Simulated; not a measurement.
# BaSrAl8 (Ba on 50 % of the Sr sites, one arrangement): unfolded bands, part 2 of 3

Wanted: the spectral function A(k,E) of BaSrAl8 (Ba on 50 % of the Sr sites, one arrangement) along the parent's path. Spin–orbit coupling is left out of the bands unless a step names it.

DFT, PBE, plane-wave PAW, default files, scalar-relativistic.

So far: Starting point; Relaxation.

The structure was built from a prototype and need not be the compound's stable phase.

### Step 3. Unfolding onto the small cell

The supercell folds the bands of 4 small cells together. Projecting each state on the small cell's wave vectors undoes that and gives the initial-state part of what angle-resolved photoemission maps, without matrix elements.

input.yaml

```yaml
crystal:
  lattice:
    - [-4.4877331154, 4.4877331154, 0.0]
    - [2.2438665577, 6.731599673, 5.5927029869]
    - [6.731599673, 2.2438665577, -5.5927029869]
  atoms:
    - { symbol: Ba, position: [0.0, -0.00116622, -0.00116622] }
    - { symbol: Ba, position: [0.5, 0.25116622, 0.25116622] }
    - { symbol: Sr, position: [0.0, 0.5005183573, 0.5005183573] }
    - { symbol: Sr, position: [0.5, 0.7494816427, 0.7494816427] }
    - { symbol: Al, position: [0.3829154544, 0.6186094102, 0.384440319] }
    - { symbol: Al, position: [0.8829154544, 0.865559681, 0.6313905898] }
    - { symbol: Al, position: [0.3822372964, 0.1162511662, 0.880725759] }
    - { symbol: Al, position: [0.8822372964, 0.369274241, 0.1337488338] }
    - { symbol: Al, position: [0.6170845456, 0.384440319, 0.6186094102] }
    - { symbol: Al, position: [0.1170845456, 0.6313905898, 0.865559681] }
    - { symbol: Al, position: [0.6177627036, 0.880725759, 0.1162511662] }
    - { symbol: Al, position: [0.1177627036, 0.1337488338, 0.369274241] }
    - { symbol: Al, position: [0.4997675752, 0.3752324248, 0.8747675752] }
    - { symbol: Al, position: [-0.0001276397, 0.625, 0.125] }
    - { symbol: Al, position: [0.5002324248, 0.8747675752, 0.3752324248] }
    - { symbol: Al, position: [0.0001276397, 0.125, 0.625] }
    - { symbol: Al, position: [-0.0002324248, 0.3752324248, 0.8747675752] }
    - { symbol: Al, position: [0.5001276397, 0.625, 0.125] }
    - { symbol: Al, position: [0.0002324248, 0.8747675752, 0.3752324248] }
    - { symbol: Al, position: [0.4998723603, 0.125, 0.625] }
kpoints:
  mp_grid: { grid: [6, 6, 6] }
scf:
  occupations: { method: fermi_dirac, width: 0.05 }
  n_extra_bands: 23
hamiltonian:
  xc: pbe
  pseudopotentials: { kind: paw }
output:
  forces: true
  stress: true
  efg: { contact_densities: true }
  dos:
    projected:
      site_lists:
        Ba1: [0, 1]
        Sr3: [2, 3]
        Al5: [4, 5, 8, 9]
        Al7: [6, 7, 10, 11]
        Al13: [12, 14, 16, 18]
        Al14: [13, 15, 17, 19]
    de: 0.05
    e_range: [-30, 12]
    method: { smearing: { sigma: 0.1, scheme: gaussian } }
  eigenstates:
    kpoints:
      - [0.0, 0.0, 0.0]
      - [0.0, 0.08333333, 0.08333333]
      - [0.0, 0.16666667, 0.16666667]
      - [0.0, 0.25, 0.25]
      - [0.0, 0.33333333, 0.33333333]
      - [0.0, 0.41666667, 0.41666667]
      # [... 33 more points ...]
      - [-0.349595, -0.3252025, 0.0243925]
      - [-0.419514, -0.290243, 0.129271]
    e_range: [-9.0, 4.0]
    unfold: { supercell_matrix: [[1, -1, 0], [2, 1, 2], [0, 1, 2]] }
```

Launch:

```console
$ dft run input.yaml --threads 4 --pin off --max-ram 12288MiB --backend cpu --events-out ev --progress --plain --runs-dir out
```

Numbers of over 12 decimals in the logs are rounded to 6 here.

Log:

```text
[...]
Sr, Ba: output.efg is read without spin–orbit coupling, which moves field gradients at and beside such atoms by some per cent and up to a factor of two; PAW files take it under magnetization.noncollinear and magnetization.spin_orbit
[...]
Crystal: 20 atoms, lattice volume = 450.543 Å³
Basis set: ecut = 420 eV, 8805 PW (Γ), exchange–correlation on 90×128×128 points (8 copies of the dense FFT grid, shifted against one another)
Bands: 67, of which v1, the nominal top of the filled ones, is band 44 counted from 1 (43 counted from 0)
Symmetry: 8 space group operations
[...]
k-points: 46 of 216
[...]
SCF iter   1: F=—  HF=-27592.282714 eV  |F-HF|=—  |Δ(HF+E_count)|=         —  Δρ=1.12e-3  dr2=9.09e-3  ethr=1.77e-3  ⟨swp⟩=9.7  Hψ=18162  notcnv=0  defer=134
[...]
SCF iter   7: F=-27592.284160 eV  HF=-27592.284160 eV  |F-HF|=2.06e-8  |Δ(HF+E_count)|=   4.41e-8  Δρ=1.21e-6  dr2=2.59e-8  ethr=1.14e-10  ⟨swp⟩=15.4  Hψ=18460  notcnv=0
SCF 1 converged in 7 iterations: F = -27592.284160 eV  dr2 = 2.59e-8
[...]
NSCF: frozen V_eff on 41 k-points
SCF converged after 7 iterations
Free energy (F): -27592.284160 eV
[...]
Internal energy: -27592.238122 eV  (E = F + TS)
E sigma→0 (E₀):  -27592.261141 eV
Entropy (-TS):   -0.046038 eV (-2.302 meV/atom)
Fermi energy:    7.366389 eV
[...]
--- Forces (eV/Å), atoms counted from 1 ---
  atom   1  Ba     0.03414516     0.03414516     0.00000000
  atom   2  Ba    -0.03414516    -0.03414516    -0.00000000
  atom   3  Sr    -0.00086239    -0.00086239    -0.00000000
  atom   4  Sr     0.00086239     0.00086239     0.00000000
  atom   5  Al     0.00354845     0.00354845    -0.00054015
  atom   6  Al    -0.00354845    -0.00354845    -0.00054015
  atom   7  Al     0.00336770     0.00336770    -0.01081770
  atom   8  Al    -0.00336770    -0.00336770    -0.01081770
  atom   9  Al     0.00354845     0.00354845     0.00054015
  atom  10  Al    -0.00354845    -0.00354845     0.00054015
  atom  11  Al     0.00336770     0.00336770     0.01081770
  atom  12  Al    -0.00336770    -0.00336770     0.01081770
  atom  13  Al    -0.00000000     0.00000000    -0.00075090
  atom  14  Al    -0.00038916     0.00038916     0.00000000
  atom  15  Al     0.00000000    -0.00000000     0.00075090
  atom  16  Al     0.00038916    -0.00038916    -0.00000000
  atom  17  Al    -0.00000000     0.00000000    -0.00075090
  atom  18  Al     0.00038916    -0.00038916    -0.00000000
  atom  19  Al     0.00000000    -0.00000000     0.00075090
  atom  20  Al    -0.00038916     0.00038916     0.00000000
  max |Σ_I F_I| component: 3.47e-18 eV/Å
--- Stress (GPa, compression-positive) ---
        1.050983       0.106404       0.000000
        0.106404       1.050983      -0.000000
        0.000000      -0.000000       1.518395
  P = ⅓ Tr σ = 1.2068 GPa (12.068 kbar)
--- PAW observables at the nuclei: V_zz in 10²¹ V/m², potentials from the cell's mean, atoms counted from 1 ---
  atom   1  Ba V_zz =    +2.691892   η = 0.2039   by run symmetry: allowed
            electrostatic potential = -9621.595964 V   contact ρ = 2065466.600968 e/Å³
  atom   2  Ba V_zz =    +2.691892   η = 0.2039   by run symmetry: allowed
            electrostatic potential = -9621.595964 V   contact ρ = 2065466.600968 e/Å³
  atom   3  Sr V_zz =    +1.498420   η = 0.0442   by run symmetry: allowed
            electrostatic potential = -5507.835355 V   contact ρ = 401066.958695 e/Å³
  atom   4  Sr V_zz =    +1.498420   η = 0.0442   by run symmetry: allowed
            electrostatic potential = -5507.835355 V   contact ρ = 401066.958695 e/Å³
  atom   5  Al V_zz =    -0.683123   η = 0.0907   by run symmetry: allowed
            electrostatic potential = -1229.514269 V   contact ρ = 10086.106208 e/Å³
  atom   6  Al V_zz =    -0.683123   η = 0.0907   by run symmetry: allowed
            electrostatic potential = -1229.514269 V   contact ρ = 10086.106208 e/Å³
  atom   7  Al V_zz =    -0.598484   η = 0.1179   by run symmetry: allowed
            electrostatic potential = -1229.556223 V   contact ρ = 10086.266683 e/Å³
  atom   8  Al V_zz =    -0.598484   η = 0.1179   by run symmetry: allowed
            electrostatic potential = -1229.556223 V   contact ρ = 10086.266683 e/Å³
  atom   9  Al V_zz =    -0.683123   η = 0.0907   by run symmetry: allowed
            electrostatic potential = -1229.514269 V   contact ρ = 10086.106208 e/Å³
  atom  10  Al V_zz =    -0.683123   η = 0.0907   by run symmetry: allowed
            electrostatic potential = -1229.514269 V   contact ρ = 10086.106208 e/Å³
  atom  11  Al V_zz =    -0.598484   η = 0.1179   by run symmetry: allowed
            electrostatic potential = -1229.556223 V   contact ρ = 10086.266683 e/Å³
  atom  12  Al V_zz =    -0.598484   η = 0.1179   by run symmetry: allowed
            electrostatic potential = -1229.556223 V   contact ρ = 10086.266683 e/Å³
  atom  13  Al V_zz =    -1.933206   η = 0.1418   by run symmetry: allowed
            electrostatic potential = -1229.050154 V   contact ρ = 10086.874667 e/Å³
  atom  14  Al V_zz =    -1.964339   η = 0.0200   by run symmetry: allowed
            electrostatic potential = -1229.053732 V   contact ρ = 10086.866172 e/Å³
  atom  15  Al V_zz =    -1.933206   η = 0.1418   by run symmetry: allowed
            electrostatic potential = -1229.050154 V   contact ρ = 10086.874667 e/Å³
  atom  16  Al V_zz =    -1.964339   η = 0.0200   by run symmetry: allowed
            electrostatic potential = -1229.053732 V   contact ρ = 10086.866172 e/Å³
  atom  17  Al V_zz =    -1.933206   η = 0.1418   by run symmetry: allowed
            electrostatic potential = -1229.050154 V   contact ρ = 10086.874667 e/Å³
  atom  18  Al V_zz =    -1.964339   η = 0.0200   by run symmetry: allowed
            electrostatic potential = -1229.053732 V   contact ρ = 10086.866172 e/Å³
  atom  19  Al V_zz =    -1.933206   η = 0.1418   by run symmetry: allowed
            electrostatic potential = -1229.050154 V   contact ρ = 10086.874667 e/Å³
  atom  20  Al V_zz =    -1.964339   η = 0.0200   by run symmetry: allowed
            electrostatic potential = -1229.053732 V   contact ρ = 10086.866172 e/Å³
--- Band table (eV; the first three rows and the last of 46) ---
  k-point 0: bands = [... 40 lower, 6.2994, 6.3296, 6.3347, 6.9239, 7.8842, 7.9027, 7.9350, 7.9620, ... 19 higher]
  k-point 1: bands = [... 40 lower, 6.1586, 6.5611, 6.9673, 6.9901, 7.7168, 7.9243, 8.0092, 8.0449, ... 19 higher]
  k-point 2: bands = [... 40 lower, 6.4047, 6.6699, 7.1210, 7.3388, 7.4610, 7.7776, 7.8704, 7.9608, ... 19 higher]
  k-point 45: bands = [... 40 lower, 6.2873, 6.4423, 6.7796, 6.7847, 7.8099, 7.8229, 7.9523, 8.1268, ... 19 higher]
```

Run time: 43 s. Hardware: 4 threads of Arm Neoverse V2, shared host; peak memory 1.8 GiB; 2.8 min of CPU time.

The column dr2 measures how far the density is from self-consistency, as an energy; F and HF (Harris–Foulkes) agree once it is small.

This step gave:

| Property | Result |
| --- | --- |
| pressure | 1.207 GPa |
| zero of energy | Fermi level |
| share of occupied states in no projected shell | 0.0181 of the occupied states in the window |
| DOS at the Fermi level | 5.721 states/eV/cell |

A(k,E), total over k along the path and E. Zero: Fermi level.

Values in eV⁻¹, 12 rows by 16 columns, each cell a mean:
```
1.1 1.0 2.5 0.4 0.4 1.5 1.2 1.3 0.3 0.6 1.3 1.1 1.3 2.9 1.9 1.2
0.2 1.7 1.3 1.2 1.6 1.3 1.6 1.9 0.7 1.5 0.7 0.1 0.2 1.6 3.1 2.7
2.0 1.1 0.8 1.3 1.1 0.1 0.3 0.8 2.2 1.3 1.3 2.2 2.3 2.1 1.8 1.9
1.4 0.6 0.1 0.1 0.1 0.9 0.7 0.4 1.7 1.7 1.6 1.3 1.4 1.4 1.6 1.4
1.2 1.6 0.8 0.2 0.2 0.2 0.3 1.0 1.8 1.5 1.2 1.0 0.4 0.7 1.2 1.7
1.5 1.0 2.0 2.2 1.8 1.8 1.9 1.7 0.4 0.6 1.1 1.8 2.9 2.5 1.1 1.2
0.5 0.5 0.2 0.5 0.9 0.9 0.7 0.9 0.9 0.9 1.0 0.5 0.5 0.2 0.5 0.1
1.7 2.0 1.4 0.5 0.1 0.1 0.7 1.0 1.0 0.9 1.0 1.4 0.1 0.0 0.4 0.2
0.1 0.4 1.4 2.3 2.6 2.6 1.4 0.2 0.1 0.2 0.9 0.3 0.4 0.0 0.1 0.8
0.0 0.0 0.1 0.3 1.0 1.1 1.5 0.6 0.2 0.7 0.1 0.0 0.5 0.6 0.7 0.7
0.0 0.0 0.2 0.7 0.1 0.1 0.2 1.3 1.7 0.4 0.0 0.0 0.0 0.4 0.3 0.9
0.0 0.5 0.7 0.0 0.0 0.0 0.0 0.0 0.1 0.7 0.4 0.0 0.3 0.9 0.9 0.4
```
Columns: k along the path (Å⁻¹) from 0 to 3.87 (not evenly spaced); rows upwards: E (eV) from -8.7 to 3.47.

Peaks of A(k,E) at the labelled points: for each region the eleven nearest the zero at most, each over 6 % of that point's highest, and the highest may be left out; weight and spread sum the levels within three half widths or 0.3 eV, so near peaks share levels. Peaks of the spectral function, the first 40 of 57 rows:

```csv
point,weight on,E (eV),A (1/eV),weight near the peak,rms spread of levels (eV)
Γ,total,-4.32,5.083,1.961,0.066
Γ,total,-4.22,4.996,1.961,0.066
Γ,total,-2.28,7.946,1.992,0.002
Γ,total,-1.5,4.049,1.001,0.01
Γ,total,-0.44,4.051,0.99,0
Γ,total,0.54,8.64,2.912,0.122
Γ,total,0.82,3.479,1.963,0.131
Γ,total,3.06,4.014,0.981,0
Γ,total,3.36,1.799,0.364,0.015
X,total,-6.38,4.076,1.044,0.034
X,total,-5.46,4.629,1.955,0.119
X,total,-5.18,6.379,2.951,0.138
X,total,-3.02,3.961,0.981,0
X,total,-1.86,7.788,1.962,0.003
X,total,0.6,0.628,0.097,0.026
X,total,0.94,3.632,0.932,0.059
X,total,1.74,7.41,1.893,0.012
P,total,-6.34,4.049,0.997,0
P,total,-5.34,9.224,2.902,0.044
P,total,-2.74,3.94,0.975,0.018
P,total,-1.9,5.78,1.843,0.043
P,total,-1.22,0.669,0.145,0.039
P,total,-0.04,3.899,0.974,0.002
P,total,2.4,6.631,1.723,0.017
P,total,2.8,1.145,0.179,0.007
P,total,3.12,2.45,1.023,0.096
P,total,3.3,2.443,1.025,0.097
N,total,-7.12,7.739,1.974,0.009
N,total,-4,3.959,0.963,0
N,total,-3.54,3.74,0.901,0
N,total,-3.2,0.634,0.097,0
N,total,-1.34,3.979,1.025,0.029
N,total,-0.48,7.112,1.983,0.03
N,total,-0.08,4.318,0.99,0
N,total,1.04,6.106,2.948,0.131
N,total,1.24,4.651,2.14,0.097
M,total,-8.36,3.871,0.993,0.024
M,total,-6.76,3.956,0.99,0
M,total,-2.18,11.2,2.914,0.016
M,total,-0.42,5.002,1.962,0.069
```

The DOS has structure finer than the step of the table below, so its rows give means over 1 eV, whole bins alone (the curve runs from -29.3 to 3.17 eV). Peaks (eV: height): total -27.5: 20.8, -17.5: 56.2, -13.0: 38.9, 1.7: 15.2; Al 3p -2.8: 7.24, -1.9: 12.6, 1.7: 8.06, 2.3: 7.19; Al 3s -6.2: 4.01, 1.0: 3.08, 1.8: 2.96, 2.3: 2.94; Ba 5p -13.0: 35.5; Sr 4d* 1.0: 2.34, 1.7: 3.88, 3.1: 5.65.

* holds the states left over by the projection beside any projected weight of its own. The DOS by E, zero at the Fermi level; means over each step; 7 of 11 lines; values in states/eV/cell:

```csv
E (eV),total,Al 3p,Al 3s,Ba 5p,Sr 4d*,Ba 6s,Sr 5s
-28,2.37,0.202,0.00651,5.5e-5,0,0.0273,0.00243
-27,1.63,0.138,0.00420,3.9e-5,0,0.0199,0.00161
-26,0,0,0,0,0,0,0
-25,0,0,0,0,0,0,0
-24,0,0,0,0,0,0,0
-23,0,0,0,0,0,0,0
-22,0,0,0,0,0,0,0
-21,0,0,0,0,0,0,0
-20,0,0,0,0,0,0,0
-19,0,0,0,0,0,0,0
-18,8.31,0.182,0.0200,1.2e-4,0,0.00295,0.00162
-17,3.69,0.0737,0.00751,5.8e-5,0,0.00146,8.1e-4
-16,0,0,0,0,0,0,0
-15,0,0,0,0,0,0,0
-14,0,0,0,0,0,0,0
-13,12.0,0.710,0.150,11.1,0,0.0148,0.0103
-12,0,0,0,3.8e-5,0,0,0
-11,0,0,0,0,0,0,0
-10,0,0,0,0,0,0,0
-9,0.992,0.174,0.606,0,0.00128,0.110,0.0807
-8,3.70,1.28,2.03,0,0.00962,0.135,0.112
-7,4.58,2.02,2.30,0,0.0227,0.0606,0.0450
-6,5.34,2.57,2.47,0,0.0382,0.0826,0.0545
-5,5.28,2.87,2.14,0,0.0526,0.0718,0.0677
-4,5.72,3.43,2.01,0,0.0723,0.0594,0.0557
-3,7.29,5.38,1.46,0,0.115,0.122,0.111
-2,11.5,9.93,0.889,0,0.347,0.0883,0.0822
-1,9.01,7.54,0.734,0,0.603,0.0288,0.0298
0,5.84,3.91,1.08,0,0.740,0.0314,0.0537
1,10.9,5.67,2.72,0,2.19,0.103,0.216
2,13.3,6.81,2.52,0,3.59,0.137,0.210
```

Sums over each group's atoms; a table of it gives point samples, which can step over narrow peaks. The DOS of the group by E, zero at the Fermi level; 7 of 15 lines; values in states/eV:

```csv
E (eV),Al5: Al 3p,Al7: Al 3p,Al14: Al 3p,Al13: Al 3p,Ba1: Ba 5p,Al5: Al 3s,Al7: Al 3s
-10,0,0,0,0,0,0,0
-8,0.334,0.344,0.348,0.349,0,0.504,0.429
-6,0.470,0.436,0.929,0.930,0,0.842,1.05
-4,1.40,1.37,0.642,0.637,0,0.497,0.534
-2,2.92,2.96,2.92,2.94,0,0.302,0.274
0,1.01,0.985,0.804,0.799,0,0.180,0.152
2,1.44,1.56,1.61,1.63,0,0.504,0.464
```

This run's widths, added to any smearing of the DOS itself: Gaussian 0.15 eV, Lorentzian 0.1 eV plus 0.05 an eV of depth. Intensity against binding energy, zero at the Fermi level; values in % of the maximum within 13 eV:

```csv
binding energy (eV),21.2 eV,60 eV,150 eV,1486.7 eV,9251.7 eV
0,41.3,19.3,21.8,2.86,0.977
2,79.3,84.9,85.8,7.78,2.43
4,34.7,45.9,48.2,8.04,3.57
6,28.6,40.3,42.9,8.56,4.10
8,17.9,26.4,28.7,6.97,3.82
10,1.21,3.75,4.09,2.60,2.21
12,-,16.0,16.3,15.8,15.4
14,-,15.0,15.8,15.3,14.3
16,-,9.80,13.8,12.0,6.92
18,-,49.1,73.4,62.8,31.9
20,-,3.85,5.69,4.82,2.79
22,-,1.48,2.28,1.87,1.44
24,-,1.12,2.04,1.56,1.82
26,-,2.45,5.61,4.05,6.52
28,-,7.77,19.0,13.5,23.2
```

Maxima picked by a test of local sharpness, so broad peaks and shoulders can be missing; peaks within 0.45 eV of a curve's cut are left out. Valence peaks, by row:

```csv
photon energy (eV),binding energy (eV),height (% of the maximum within 13 eV),main shell,its share (%)
21.2,6.25,31.6,Al 3s,57.71
21.2,4.1,35.68,Al 3s,41.78
21.2,2.8,43.79,Al 3p,42.15
21.2,0.95,100,Sr 4d*,72.04
60,27.5,10.69,Ba 5s,86.79
60,17.55,84.67,Sr 4p,97.39
60,12.95,100,Ba 5p,93.67
60,6.25,44.63,Al 3s,54.99
60,4.5,48.03,Al 3p,53.84
60,2.8,56.49,Al 3p,75.89
60,1.9,86.7,Al 3p,88.64
150,27.5,26.28,Ba 5s,94.34
150,17.55,126.8,Sr 4p,98.21
150,12.95,100,Ba 5p,93.15
150,6.25,47.68,Al 3s,58.69
150,4.5,50.57,Al 3p,48.6
150,2.8,57.59,Al 3p,70.75
150,1.9,87.76,Al 3p,83.21
1487,27.5,18.7,Ba 5s,97.68
1487,17.55,108.6,Sr 4p,99.12
1487,12.95,100,Ba 5p,98.09
1487,6.25,9.672,Al 3s,81.27
1487,4.55,8.893,Al 3s,77.42
1487,2,7.817,Al 3p,44.66
9252,27.5,32.19,Ba 5s,99.18
9252,17.55,54.92,Sr 4p,98.27
9252,12.95,100,Ba 5p,99.05
9252,6.3,4.668,Al 3s,79.73
```

The intensity has structure finer than the step of the table below, so its rows give means over 1 eV, whole bins alone (the curve runs from -29.3 to 1.38 eV). Peaks (eV: height): Al K-beta -1.8: 100.0; Al K-beta, E along x -1.9: 94.0; Al K-beta, E along y -1.9: 94.0; Al K-beta, E along z -1.7: 114; Al L2,3 -6.2: 99.6, -4.6: 86.3.

Shapes are the site's partial DOS without matrix elements, which overweights lines from ligand s bands. Intensity against emission energy less the core level's binding energy, zero at the Fermi level; means over each step; values in % of the unpolarised maximum:

```csv
emission energy less the core level's binding energy (eV),Al K-beta,"Al K-beta, E along x","Al K-beta, E along y","Al K-beta, E along z","Al L2,3"
-28,1.08,1.07,1.07,1.10,0.171
-27,1.05,1.04,1.04,1.07,0.170
-26,0.451,0.446,0.446,0.460,0.0957
-25,0.255,0.251,0.251,0.262,0.0837
-24,0.197,0.194,0.194,0.204,0.0869
-23,0.184,0.180,0.180,0.190,0.0958
-22,0.192,0.188,0.188,0.199,0.109
-21,0.219,0.215,0.215,0.228,0.128
-20,0.283,0.277,0.277,0.293,0.159
-19,0.468,0.460,0.460,0.483,0.229
-18,1.18,1.17,1.17,1.21,0.582
-17,1.14,1.13,1.13,1.16,0.566
-16,0.637,0.627,0.627,0.656,0.377
-15,0.736,0.722,0.722,0.764,0.492
-14,1.64,1.60,1.60,1.72,1.12
-13,4.14,4.08,4.08,4.26,3.84
-12,1.95,1.94,1.94,1.95,1.53
-11,1.34,1.34,1.34,1.35,1.64
-10,1.89,1.87,1.87,1.92,3.64
-9,4.91,4.76,4.76,5.21,24.3
-8,13.0,13.8,13.8,11.5,63.5
-7,20.9,23.4,23.4,16.1,77.8
-6,25.9,25.6,25.6,26.7,82.0
-5,31.0,30.2,30.2,32.6,73.7
-4,39.3,35.9,35.9,46.1,70.7
-3,56.3,53.1,53.1,62.7,50.9
-2,90.7,86.3,86.3,99.4,33.2
-1,74.5,67.1,67.1,89.0,27.1
0,26.3,24.5,24.5,28.7,15.0
```

Window up to 3.2 eV. Shell moments, by row:

```csv
element,shell,occupied states an atom,centre of occupied part (eV),rms width of occupied part (eV),centre up to the window's top (eV),rms width up to the window's top (eV)
Al,3s,0.951,-5.329,2.477,-3.082,3.866
Al,3p,2.398,-3.55,3.541,-1.853,3.836
Ba,5s,1.799,-27.52,0.07238,-27.52,0.07238
Ba,6s,0.4174,-6.856,5.783,-4.269,6.285
Ba,5p,5.552,-12.97,0.1181,-12.97,0.1181
Ba,6p,0.3667,-4.722,2.466,-4.002,3.083
Sr,5s,0.3344,-5.446,3.331,-2.026,4.362
Sr,4p,5.854,-17.55,0.0792,-17.55,0.0792
Sr,5p,0.1175,-4.516,2.551,-3.733,3.14
Sr,4d*,0.7595,-1.771,1.588,1.479,1.626
```

Shapes are the site's partial DOS without matrix elements, which overweights lines from ligand s bands. Emission peaks, by row:

```csv
line,energy (eV),height (%)
Al K-beta,-6.2,27.09
Al K-beta,-4.1,39.47
Al K-beta,-1.8,100
"Al K-beta, E along x",-12.95,4.824
"Al K-beta, E along x",-6.3,27.19
"Al K-beta, E along x",-4.3,35.87
"Al K-beta, E along x",-1.9,94.17
"Al K-beta, E along y",-12.95,4.824
"Al K-beta, E along y",-6.3,27.19
"Al K-beta, E along y",-4.3,35.87
"Al K-beta, E along y",-1.9,94.17
"Al K-beta, E along z",-6,27.98
"Al K-beta, E along z",-4.05,47.23
"Al K-beta, E along z",-1.7,113.8
"Al L2,3",-13,5.141
"Al L2,3",-6.25,100
"Al L2,3",-4.6,86.33
"Al L2,3",-3.3,56.24
"Al L2,3",-2.1,39.23
"Al L2,3",-1.55,28.03
"Al L2,3",-1,29.54
"Al L2,3",-0.45,29.16
```

The spectra weight each projected shell by its atomic cross section (Dirac–Hartree–Slater) and angular factor, for unpolarised light with the analyser at 54.7° from the beam. Broadening, on top of any smearing of the DOS itself: a Gaussian of 0.15 eV and a Lorentzian of 0.1 eV plus 0.05 times the binding energy (full widths), Fermi edge at 77 K. Curves are cut 10 eV under the photon energy, above any shell that the free atom's threshold puts out of reach, or at the lower edge of the window: 11.2 eV at 21.2 eV, 29.4 eV at 60 eV, 29.4 eV at 150 eV, 29.4 eV at 1486.7 eV and 29.4 eV at 9251.7 eV. A star in tables and legends marks shells that hold the states left over by the projection (1.8 % of the filled ones), a stand-in for orbitals that the files don't project on. Dipole terms alone, which is rough above 3 keV; no background, satellites or final-state effects.

How the area divides among the shells (%):

```csv
shell,21.2 eV,60 eV,150 eV,1486.7 eV,9251.7 eV
Al 3s,26.1,20.1,19.5,11.1,6.8
Al 3p,29.3,39.8,32.2,3.2,0.4
Ba 5s,0.0,2.9,6.6,9.8,22.3
Ba 5p,0.0,17.6,14.9,31.8,41.6
Sr 4p,0.0,19.0,24.4,42.8,27.8
Sr 4d*,43.3,0.3,1.9,0.8,0.1
```

(Part 2 of 3 ends here.)

[Logs are printed without paths, hosts, clocks, repeated set-up lines and the standing remarks that a program may print on its own settings, such as how far it seeks lower states.]

[Hosts, paths, dates, database ids (printed as entryN), source tags and the programs' standing remarks are cut or masked in the printed files.]

[Maps of the electrostatic potential energy from the program leave out the sawtooth potential of an applied field or a dipole correction, so their vacuum need not be flat; work functions include it.]
